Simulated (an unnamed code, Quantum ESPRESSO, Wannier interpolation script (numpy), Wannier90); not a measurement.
# Berry curvature and Hall response of free-standing triangular Fe monolayer, spacing 2.52 A, part 2 of 3

Wanted: a Wannier model of free-standing triangular Fe monolayer, spacing 2.52 A with spin–orbit coupling, checked against the run, and its Hall response.

Quantum ESPRESSO and Wannier90; PBEsol, plane waves, spinors with spin–orbit coupling; Wannier interpolation.

So far. Step 2 (Self-consistent run): The run ends ferromagnetic, in the typed pattern. Step 6 (A changed input): The number of functions must equal the number of projections that were written, unless a subset of them is selected.

### Step 7. Wannier90

Level of this step: PBEsol plane-wave DFT on spinors with spin-orbit coupling, PseudoDojo norm-conserving fully relativistic potentials; Wannier functions (Wannier90).

The subspace is chosen for smoothness across the zone with the frozen states kept; with no localisation steps the functions are the projections of the trial orbitals on that subspace.

The input, w.win:

```
num_wann = 18
num_bands = 81
exclude_bands = 1-8
dis_win_max = 32.04
dis_froz_max = 1.92
dis_num_iter = 100
dis_conv_tol = 1e-7
dis_mix_ratio = 0.8
num_iter = 0
conv_tol = 1e-6
conv_window = 4
num_print_cycles = 50
guiding_centres = true
spinors = true
spn_formatted = true
write_u_matrices = true
begin projections
f=0.000000,0.000000,0.500000:s;p;d
end projections
begin unit_cell_cart
ang
 2.52000000 0.00000000 0.00000000
 -1.26000000 2.18238400 0.00000000
 0.00000000 0.00000000 14.00000000
end unit_cell_cart
begin atoms_frac
Fe 0.00000000 0.00000000 0.50000000
end atoms_frac
mp_grid = 6 6 1
begin kpoints
 0.0000000000 0.0000000000 0.0000000000
 0.0000000000 0.1666666667 0.0000000000
 0.0000000000 0.3333333333 0.0000000000
 ... (the rest of the uniform mesh)
end kpoints
```

Run with:

```bash
> OMP_NUM_THREADS=1 mpirun -n 2 wannier90.x w > wannier90.out
```

Output:

```text
[excerpt: banners, tables of k-points and intermediate centres left out]
                                    SYSTEM
                                    ------
                              Lattice Vectors (Ang)
                    a_1     2.520000   0.000000   0.000000
                    a_2    -1.260000   2.182384   0.000000
                    a_3     0.000000   0.000000  14.000000
                   Unit Cell Volume:      76.99451  (Ang^3)
                        Reciprocal-Space Vectors (Ang^-1)
                    b_1     2.493328   1.439523  -0.000000
                    b_2     0.000000   2.879047   0.000000
                    b_3     0.000000  -0.000000   0.448799
 *----------------------------------------------------------------------------*
 |   Site       Fractional Coordinate          Cartesian Coordinate (Ang)     |
 +----------------------------------------------------------------------------+
 | fe   1   0.00000   0.00000   0.50000   |    0.00000   0.00000   7.00000    |
 *----------------------------------------------------------------------------*
                                ------------
                                K-POINT GRID
                                ------------
             Grid size =  6 x  6 x  1      Total points =   36
 *---------------------------------- MAIN ------------------------------------*
 |  Number of Wannier Functions               :                18             |
 |  Number of Objective Wannier Functions     :                18             |
 |  Number of input Bloch states              :                81             |
 |  Output verbosity (1=low, 5=high)          :                 1             |
[... cut ...]
 |  Iter     Omega_I(i-1)      Omega_I(i)      Delta (frac.)   |<-- DIS
 +---------------------------------------------------------------------+<-- DIS
[... further iterations ...]
             <<<      Delta < 1.000E-07  over  3 iterations     >>>
             <<< Disentanglement convergence criteria satisfied >>>
        Final Omega_I    13.53397694 (Ang^2)
 +----------------------------------------------------------------------------+
 Writing checkpoint file w.chk... done
 *------------------------------- WANNIERISE ---------------------------------*
[... further iterations ...]
 | Iter  Delta Spread     RMS Gradient      Spread (Ang^2)  |<-- CONV
 +--------------------------------------------------------------------+<-- CONV
 Initial State
      0     0.236E+02     0.0000000000       23.6088488667  <-- CONV
 Final State
  WF centre and spread    1  ( -0.000000,  0.000000,  7.000000 )     2.01786104
  WF centre and spread    2  ( -0.000000, -0.000000,  7.000000 )     2.05467830
  WF centre and spread    3  ( -0.000000, -0.000000,  7.000000 )     2.33424322
  WF centre and spread    4  (  0.000000,  0.000000,  7.000000 )     2.49186385
  WF centre and spread    5  (  0.000000, -0.000000,  7.000000 )     2.19492312
  WF centre and spread    6  ( -0.000000, -0.000000,  7.000000 )     2.22881286
  WF centre and spread    7  ( -0.000000,  0.000000,  7.000000 )     2.19492310
  WF centre and spread    8  (  0.000000,  0.000000,  7.000000 )     2.22881283
  WF centre and spread    9  (  0.000000, -0.000000,  7.000000 )     0.54627349
  WF centre and spread   10  ( -0.000000, -0.000000,  7.000000 )     0.69653396
  WF centre and spread   11  ( -0.000000, -0.000000,  7.000000 )     0.53978724
  WF centre and spread   12  ( -0.000000, -0.000000,  7.000000 )     0.64968159
  WF centre and spread   13  ( -0.000000, -0.000000,  7.000000 )     0.53978724
  WF centre and spread   14  (  0.000000,  0.000000,  7.000000 )     0.64968158
  WF centre and spread   15  (  0.000000, -0.000000,  7.000000 )     0.54978812
  WF centre and spread   16  (  0.000000,  0.000000,  7.000000 )     0.57070460
  WF centre and spread   17  ( -0.000000,  0.000000,  7.000000 )     0.54978813
  WF centre and spread   18  (  0.000000,  0.000000,  7.000000 )     0.57070460
  Sum of centres and spreads ( -0.000000,  0.000000,126.000000 )    23.60884887
         Spreads (Ang^2)       Omega I      =    13.533976943
        ================       Omega D      =     0.000060505
                               Omega OD     =    10.074811419
    Final Spread (Ang^2)       Omega Total  =    23.608848867
 Writing checkpoint file w.chk... done
 *---------------------------------------------------------------------------*
 |                               PLOTTING                                    |
 *---------------------------------------------------------------------------*
 All done: wannier90 exiting
```

On 2 MPI ranks of Arm Neoverse V2, shared host.

This step gave:

- gauge-invariant spread: 13.53 Å²
- diagonal spread: 6.05e-5 Å²
- off-diagonal spread: 10.07 Å²
- total spread: 23.61 Å²

### Step 8. Check of the interpolation

Before any sum the model is held against the path.

The input, w.win:

```
(the same file with)
geninterp = true
```

Run with:

```bash
> OMP_NUM_THREADS=1 postw90.x w > geninterp.out
```

Output:

```text
[excerpt: banners, tables of k-points and intermediate centres left out]
                                    SYSTEM
                                    ------
                              Lattice Vectors (Ang)
                    a_1     2.520000   0.000000   0.000000
                    a_2    -1.260000   2.182384   0.000000
                    a_3     0.000000   0.000000  14.000000
                   Unit Cell Volume:      76.99451  (Ang^3)
                        Reciprocal-Space Vectors (Ang^-1)
                    b_1     2.493328   1.439523  -0.000000
                    b_2     0.000000   2.879047   0.000000
                    b_3     0.000000  -0.000000   0.448799
 *----------------------------------------------------------------------------*
 |   Site       Fractional Coordinate          Cartesian Coordinate (Ang)     |
 +----------------------------------------------------------------------------+
 | fe   1   0.00000   0.00000   0.50000   |    0.00000   0.00000   7.00000    |
 *----------------------------------------------------------------------------*
 *-------------------------------- POSTW90 -----------------------------------*
 |  Number of Wannier Functions               :                18             |
 |  Number of electrons per state             :                 1             |
 |  Scissor shift applied to conduction bands :             0.000             |
 |  Number of valence bands                   :       not defined             |
 |  Fermi energy (eV)                         :             0.000             |
 |  Output verbosity (1=low, 5=high)          :                 1             |
 |  Timing Level (1=low, 5=high)              :                 1             |
 |  Optimisation (0=memory, 3=speed)          :                 3             |
[... cut ...]
 *----------------------------------------------------------------------------*
 *----------------------------------------------------------------------------*
 *------------------------Generic Band Interpolation--------------------------*
 |  Compute Properties at given k-points      :                 T             |
 |  Calculate band gradients                  :                 F             |
 |  Write data into a single file             :                 T             |
 *----------------------------------------------------------------------------*
 *---------------------------------- K-MESH ----------------------------------*
 +----------------------------------------------------------------------------+
 |                    Distance to Nearest-Neighbour Shells                    |
 |                    ------------------------------------                    |
 |          Shell             Distance (Ang^-1)          Multiplicity         |
 |          -----             -----------------          ------------         |
 +----------------------------------------------------------------------------+
 | The b-vectors are chosen automatically                                     |
 | The following shells are used:                       1,  2                 |
 +----------------------------------------------------------------------------+
 |                        Shell   # Nearest-Neighbours                        |
 |                        -----   --------------------                        |
 |                          1               2                                 |
 |                          2               6                                 |
 +----------------------------------------------------------------------------+
 | Completeness relation is fully satisfied [Eq. (B1), PRB 56, 12847 (1997)]  |
 +----------------------------------------------------------------------------+
 |                  b_k Vectors (Ang^-1) and Weights (Ang^2)                  |
 |                  ----------------------------------------                  |
 |            No.         b_k(x)      b_k(y)      b_k(z)        w_b           |
 |            ---        --------------------------------     --------        |
 +----------------------------------------------------------------------------+
 |                           b_k Directions (Ang^-1)                          |
 |                           -----------------------                          |
 |            No.           x           y           z                         |
 |            ---        --------------------------------                     |
 +----------------------------------------------------------------------------+
 Reading restart information from file w.chk :
 written on   at 19:42:30 ... done
 *---------------------------------------------------------------------------*
 |                      Generic Band Interpolation routines                  |
 *---------------------------------------------------------------------------*
 |                                All done.                                  |
 *---------------------------------------------------------------------------*
 All done: postw90 exiting
```

Wannier model against the run's bands. The electronic bands at the labelled points (eV, zero at the Fermi level; # counts the bands kept):

```csv
point,#5,#6,#7,#8,#9,#10,#11,#12
Γ,-2.25,-1.33,-1.26,-0.27,0.02,0.30,0.33,0.41
halfway,-2.53,-1.47,-1.39,-0.47,-0.42,0.55,1.42,1.58
M,-1.64,-0.95,-0.33,1.36,1.38,1.87,2.19,2.67
halfway,-1.61,-1.50,-0.71,0.52,0.85,1.44,3.51,4.85
K,-2.10,-0.57,-0.53,-0.05,0.00,1.49,6.79,6.84
halfway,-2.29,-1.62,-0.70,-0.60,-0.48,0.69,1.37,1.93
Γ,-2.25,-1.33,-1.26,-0.27,0.02,0.30,0.33,0.41
```

The same for DFT:

```csv
point,#5,#6,#7,#8,#9,#10,#11,#12
Γ,-2.25,-1.33,-1.26,-0.27,0.02,0.30,0.33,0.41
M,-1.64,-0.95,-0.33,1.36,1.38,1.87,2.19,2.67
K,-2.10,-0.57,-0.53,-0.05,0.00,1.49,6.61,6.66
Γ,-2.25,-1.33,-1.26,-0.27,0.02,0.30,0.33,0.41
```

Numbers from this step:

```yaml
miss_along_the_path_near_the_fermi_energy_r_m_s: 0.0405 eV
miss_along_the_path_near_the_fermi_energy_largest: 0.3108 eV
```

### Step 9. Hall conductivity by postw90

postw90 sums the same curvature point by point at zero temperature, here on a coarse mesh as a check of size and sign.

The input, w.win:

```
(the same file with)
berry = true
berry_task = ahc
berry_kmesh = 72 72 1
berry_curv_adpt_kmesh = 3
berry_curv_adpt_kmesh_thresh = 100
fermi_energy_min = -2.0842
fermi_energy_max = -0.0842
fermi_energy_step = 0.1
```

Run with:

```bash
> OMP_NUM_THREADS=1 mpirun -n 2 postw90.x w > ahc.out
```

Output:

```text
[excerpt: banners, tables of k-points and intermediate centres left out]
                                    SYSTEM
                                    ------
                              Lattice Vectors (Ang)
                    a_1     2.520000   0.000000   0.000000
                    a_2    -1.260000   2.182384   0.000000
                    a_3     0.000000   0.000000  14.000000
                   Unit Cell Volume:      76.99451  (Ang^3)
                        Reciprocal-Space Vectors (Ang^-1)
                    b_1     2.493328   1.439523  -0.000000
                    b_2     0.000000   2.879047   0.000000
                    b_3     0.000000  -0.000000   0.448799
 *----------------------------------------------------------------------------*
 |   Site       Fractional Coordinate          Cartesian Coordinate (Ang)     |
 +----------------------------------------------------------------------------+
 | fe   1   0.00000   0.00000   0.50000   |    0.00000   0.00000   7.00000    |
 *----------------------------------------------------------------------------*
 *-------------------------------- POSTW90 -----------------------------------*
 |  Number of Wannier Functions               :                18             |
 |  Number of electrons per state             :                 1             |
 |  Scissor shift applied to conduction bands :             0.000             |
 |  Number of valence bands                   :       not defined             |
 |  Fermi energy     :      21 steps from   -2.084 to   -0.084 eV             |
 |  Output verbosity (1=low, 5=high)          :                 1             |
 |  Timing Level (1=low, 5=high)              :                 1             |
 |  Optimisation (0=memory, 3=speed)          :                 3             |
[... cut ...]
 ==========     0.0000     0.0000  -168.4994
 Fermi energy (ev):   -1.0842
  Points triggering refinement:    0( 0.00%)
 AHC (S/cm)       x          y          z
 ==========     0.0000     0.0000  -187.1367
 Fermi energy (ev):   -0.9842
  Points triggering refinement:    0( 0.00%)
 AHC (S/cm)       x          y          z
 ==========     0.0000     0.0000  -117.3250
 Fermi energy (ev):   -0.8842
  Points triggering refinement:    0( 0.00%)
 AHC (S/cm)       x          y          z
 ==========     0.0000     0.0000  -133.4922
 Fermi energy (ev):   -0.7842
  Points triggering refinement:    0( 0.00%)
 AHC (S/cm)       x          y          z
 ==========     0.0000     0.0000  -302.0537
 Fermi energy (ev):   -0.6842
  Points triggering refinement:    0( 0.00%)
 AHC (S/cm)       x          y          z
 ==========     0.0000     0.0000  -300.7901
 Fermi energy (ev):   -0.5842
  Points triggering refinement:    0( 0.00%)
 AHC (S/cm)       x          y          z
 ==========     0.0000     0.0000  -139.9701
 Fermi energy (ev):   -0.4842
  Points triggering refinement:   12( 0.23%)
 AHC (S/cm)       x          y          z
 ==========     0.0000     0.0000  -133.5166
 Fermi energy (ev):   -0.3842
  Points triggering refinement:    0( 0.00%)
 AHC (S/cm)       x          y          z
 ==========     0.0000     0.0000   -82.6129
 Fermi energy (ev):   -0.2842
  Points triggering refinement:    0( 0.00%)
 AHC (S/cm)       x          y          z
 ==========     0.0000     0.0000   -50.7989
 Fermi energy (ev):   -0.1842
  Points triggering refinement:    0( 0.00%)
 AHC (S/cm)       x          y          z
 ==========     0.0000     0.0000   -44.4729
 Fermi energy (ev):   -0.0842
  Points triggering refinement:    0( 0.00%)
 AHC (S/cm)       x          y          z
 ==========     0.0000     0.0000   -51.9984
 All done: postw90 exiting
```

T = 0 K, mesh [72, 72, 1]. Anomalous Hall conductivity, xy against shift of the Fermi energy, zero at the Fermi energy typed for the model:

```csv
shift of the Fermi energy (eV),"anomalous Hall conductivity, xy (e²/h)"
-1.000,-0.829
-0.900,-0.936
-0.800,-2.67
-0.700,-0.791
-0.600,-0.486
-0.500,-0.24
-0.400,-0.25
-0.300,-0.28
-0.200,-0.313
-0.100,-0.609
0.000,-0.676
0.100,-0.424
0.200,-0.482
0.300,-1.09
0.400,-1.09
0.500,-0.506
0.600,-0.482
0.700,-0.298
0.800,-0.184
0.900,-0.161
1.000,-0.188
```

The scan is centred on the Fermi energy typed for the model. At zero temperature and on this coarse mesh it is a rough check: at zero shift it gives -0.676 against -1.076 from the script's dense sum.

[end of part 2 of 3]

[Logs and program files are shortened in this print: banners, set-up blocks, solver, clock and traceback lines can be left out without a mark of their own.]

[Logs are printed without paths, hosts, clocks, repeated set-up lines and the standing remarks that a program may print on its own settings, such as how far it seeks lower states.]

[Hosts, paths, dates, database ids (printed as entryN), source tags and the programs' standing remarks are cut or masked in the printed files.]

[Where a cell is said to come from a database of computed structures, the database is the Materials Project.]

[Lattice constants of own cells that a recipe calls measured were typed without a cited source.]

[This study's Quantum ESPRESSO runs used version 7.5.]
